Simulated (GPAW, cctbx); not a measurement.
# Bonding in (MgO)1(TiC)1 as X-rays see it

Question: by how much does bonding change the X-ray structure factors of (MgO)1(TiC)1, and what does a routine refinement make of it?

The cell is a (MgO)1(TiC)1 superlattice along [001] of the rock-salt type, started at the mean lattice constant and relaxed freely, with no substrate. All numbers below are calculated.

### 1. Find the equilibrium geometry

The density hangs on the geometry, so cell and atoms are relaxed first, with the symmetry held. The cutoff is set higher than for the density because stress converges slowly with plane waves.

Settings: GPAW 26.7.0, PBE, 900 eV, 7×7×5 k-points (along the axes of the calculation cell), Fermi–Dirac width 0.1 eV, BFGS to 0.03 eV/Å.

```text
cell
1.0
     3.037023625    0.000000000    0.000000000
     0.000000000    3.037023625    0.000000000
     0.000000000    0.000000000    4.295000000
Mg O Ti C
1 1 1 1
Direct
0.000000000 0.000000000 0.000000000
0.500000000 0.500000000 0.000000000
0.500000000 0.500000000 0.500000000
0.000000000 0.000000000 0.500000000
```

```console
$ OMP_NUM_THREADS=1 mpirun -n 4 gpaw python run.py > gpaw.log
```

```text
BFGS:    0      -28.755498        0.779635
BFGS:    1      -28.763899        0.707783
BFGS:    2      -28.807870        0.171581
BFGS:    3      -28.809864        0.174910
BFGS:    4      -28.811592        0.148026
BFGS:    5      -28.813105        0.084864
BFGS:    6      -28.813773        0.040711
BFGS:    7      -28.813832        0.009227
cell  3.0153 3.0153 4.4698  90.00 90.00 90.00
volume 40.638 A^3, largest force 0.000 eV/A, largest stress 0.15 GPa
```

After 7 steps the volume has changed by +2.6 % and the energy by -0.058 eV; the largest stress left is 0.15 GPa. It took 1.8 min on 4 cores of Arm Neoverse N1 (shared host), peak memory 0.93 GiB.

Relaxed structure: P4/mmm (no. 123), a = 3.0153 Å, b = 3.0153 Å, c = 4.4698 Å, α = 90.00°, β = 90.00°, γ = 90.00°.

| atom | mult. | x | y | z |
| --- | --- | --- | --- | --- |
| Ti1 | 1 | 1/2 | 1/2 | 1/2 |
| Mg1 | 1 | 0 | 0 | 0 |
| O1 | 1 | 1/2 | 1/2 | 0 |
| C1 | 1 | 0 | 0 | 1/2 |

### 2. The all-electron density

X-rays see the whole electron density, so the PAW density is rebuilt with its core regions. Subtracting spherical free atoms from the same code cancels the cores and leaves the deformation density Δρ, the part due to bonding.

Settings: PBE, 550 eV, 8×8×6 k-points (along the axes of the calculation cell), Fermi–Dirac width 0.1 eV; primitive cell of 4 atoms.

```console
$ OMP_NUM_THREADS=1 mpirun -n 4 gpaw python run.py > gpaw.log
```

```text
|iter:   1|       0s |  -32.604201 | +0.03 |       |
|iter:   2|       1s |  -31.204125 | -1.62 | -0.85 |
|iter:   3|       3s |  -28.700042 | -0.73 | -0.92 |
...
|iter:   9|      11s |  -28.541143c| -6.06 | -3.65 |
|iter:  10|      12s |  -28.541147c| -7.14 | -4.19c|
|iter:  11|      14s |  -28.541147c| -8.17c| -4.75c|
```

```text
grid (36, 36, 50)  electrons 48.000  moved by bonding 1.082 e
deformation density beyond 0.5 A of the nuclei: max 0.187, min -0.179 e/A^3
atom        x       y       z   Voronoi charge  moment
Ti1    0.5000  0.5000  0.5000      0.368       0.00
Mg2    0.0000  0.0000  0.0000      0.445       0.00
O 3    0.5000  0.5000  0.0000     -0.287       0.00
C 4    0.0000  0.0000  0.5000     -0.526       0.00
mean inner potential of superposed free atoms 21.180 V
total magnetic moment 0.000 muB
```

Deformation density in a plane through the shortest contact of the Ti atom at the origin, in 0.01 e/Å³ (clipped at ±99); x from -1.6 to 3.7 Å, y from 2.4 down to -2.4 Å:

```text
  2   6  11  11   .   .  11  11   6   2   .   .   2   6  11  11
 13   8  13  11   .   .  11  13   8  13   .   .  13   8  13  11
 -5   2   9  11  11  11  11   9   2  -5   9   9  -5   2   9  11
  3   2   4   8  12  12   8   4   2   3   8   8   3   2   4   8
 10   6   1   0   6   6   0   1   6  10  13  13  10   6   1   0
 11  10   3  -4   .   .  -4   3  10  11   .   .  11  10   3  -4
 11  13   9  19   .   .  20   9  13  11   .   .  11  13   9  20
 11  10   3  -4   .   .  -4   3  10  11   .   .  11  10   3  -4
 10   6   1   0   6   6   0   1   6  10  13  13  10   6   1   0
  3   2   4   8  12  12   8   4   2   3   8   8   3   2   4   8
 -5   2   9  11  11  11  11   9   2  -5   9   9  -5   2   9  11
 13   8  13  11   .   .  11  13   8  13   .   .  13   8  13  11
  2   6  11  11   .   .  11  11   6   2   .   .   2   6  11  11
```

Atoms in or within 0.15 Å of the plane: Ti (2.1, 2.1), Ti (2.1, -2.1), Ti (0.0, 0.0), C (2.1, 0.0), C (0.0, 2.1), C (0.0, -2.1) Å. Dots mark points within about 0.45 Å of a nucleus; large values next to them are atomic features.

C gains most (-0.53 e) and Mg loses most (+0.45 e), which isn't the order of electronegativity: valence and coordination count too, and Voronoi cells cut space at the midplane whatever the atoms' sizes. Such charges fall far short of formal ones, since overlapping free atoms already put density on their neighbours. Along the shortest contact from the Ti atom at the map's origin, Ti–C at 2.13 Å, Δρ is +0.11 e/Å³ at the midpoint; the highest value on the line, +0.22, lies at the edge of the range, 0.5 Å from Ti, and is an atomic rather than a bond feature: the build-up leans to one atom, as in a polar bond or on the flank of an anion. At the midpoints of other shortest contacts it is +0.02 (Mg–O, 2.13 Å), 0.00 (Ti–O, 2.23 Å), +0.03 (Mg–C, 2.23 Å) and +0.03 (Ti–Ti, 3.02 Å) e/Å³. Point values carry grid noise of about 0.01 e/Å³. The run needed 11 iterations, 24 s.

### 3. From the density to structure factors

The Fourier components of Δρ, added to those of the free atoms, give the static X-ray structure factors; the Mott–Bethe relation turns them into the Fourier components V of the potential that fast electrons feel.

```text
static structure factors of the conventional cell: F in electrons, V (Mott-Bethe) in volts
   h  k  l      d  |F| table  |F| free   |F| DFT   change   |V| free  |V| DFT  change %
   0  0  1  4.4698     6.597     6.603     6.868    0.265     3.148    2.551    -19.0
   1  0  0  3.0153    10.021     9.939     9.831   -0.108     2.114    2.224      5.2
   1  0  1  2.4997    15.602    15.572    14.863   -0.709     3.121    3.620     16.0
   0  0  2  2.2349    32.225    32.131    32.722    0.591     8.940    8.607     -3.7
   1  1  0  2.1321    31.465    31.375    31.594    0.219     8.524    8.412     -1.3
   1  1  1  1.9244     4.530     4.551     4.327   -0.224     1.441    1.534      6.5
   1  0  2  1.7955     7.769     7.743     7.819    0.076     1.548    1.520     -1.8
   1  1  2  1.5427    25.833    25.800    25.803    0.003     5.959    5.958     -0.0
   2  0  0  1.5076    25.414    25.386    25.275   -0.111     5.797    5.826      0.5
   0  0  3  1.4899     3.905     3.942     4.016    0.073     1.016    0.998     -1.8
   2  0  1  1.4286     3.820     3.859     3.737   -0.122     0.953    0.981      2.9
   2  1  0  1.3485     6.125     6.157     6.137   -0.020     1.198    1.203      0.3
   1  0  3  1.3358    12.618    12.588    12.700    0.112     1.492    1.469     -1.5
   2  1  1  1.2910    12.355    12.326    12.404    0.078     1.442    1.428     -1.0
```

The largest X-ray change is -0.71 e on 101, 4.6 % of |F|. For electrons V goes as (Z − F)/g², so a change of F counts against Z − F, which is small at low angle and wherever the atoms' terms cancel: |V| of 001 moves by -19.0 % (3.15 to 2.55 V) against +4.0 % in |F|. The tabulated Hartree–Fock atoms differ from the free DFT atoms by up to 0.09 e, so the choice of reference atom matters too.

### 4. What a spherical-atom refinement makes of it

Routine crystallography fits spherical atoms. To see the bias, intensities are simulated from tabulated atoms plus the DFT change ΔF, so that bonding alone can misfit (1842 reflections of the full sphere, merged to the counts below, to 0.45 Å, 1.5 % proportional noise plus counting noise, assumed isotropic U as listed, Δρ smeared by the mean U) and refined with cctbx over different ranges.

```
                    range  data      R1  GooF  U Ti1 (true 0.0044)  U Mg1 (true 0.0053)  U O1 (true 0.0059)  U C1 (true 0.0063)  largest shift (Å)  Δρ max, min (e/Å³)
                 all data   173  0.0070  1.85               0.0043               0.0052              0.0058              0.0063             0.0000         0.27, -0.21
 low resolution, d > 0.84    36  0.0118  3.45               0.0039               0.0047              0.0055              0.0061             0.0000         0.21, -0.13
     high order, d < 0.75   128  0.0049  1.16               0.0044               0.0053              0.0059              0.0063             0.0000         0.20, -0.13
occupancies free, d > 0.7    58  0.0085  2.57               0.0042               0.0053              0.0068              0.0073             0.0000         0.18, -0.14
```

With all data GooF is 1.85, so the misfit of spherical atoms stands above the noise; the top residual peak lies 0.00 Å from O and 2.13 Å from Mg, on the atom. No U is off by more than 3 s.u. at low resolution. Symmetry fixes every coordinate, so the shifts are zero by construction. With Ti1 held at 1 and the scale free, the other occupancies refine to Mg1 1.005(0.005), O1 1.034(0.010) and C1 1.039(0.016), on sites that are all full: they absorb part of the misfit, and only ratios to the fixed site mean anything.

### 5. Answer

Bonding moves 1.08 e in the primitive cell of (MgO)1(TiC)1 and changes the structure factors of the conventional cell in the table above by at most 0.71 e (101, 4.6 %), and among reflections above 2 % of the strongest by up to 4.9 % (111). The shortest bond, Ti–C, has Δρ = +0.11 e/Å³ at its midpoint, on a slope that rises towards one atom. With all data GooF is 1.85, so the misfit of spherical atoms stands above the noise. Limits: static density, frozen cores, no spin–orbit coupling; no Hubbard U on Ti.

[Outputs are excerpts: Python notices, other lines and further rows are left out; steps that failed or that the build refused (PBEsol, TPSS) are not shown.]

[Logs are printed without paths, hosts, clocks, repeated set-up lines and the standing remarks that a program may print on its own settings, such as how far it seeks lower states.]
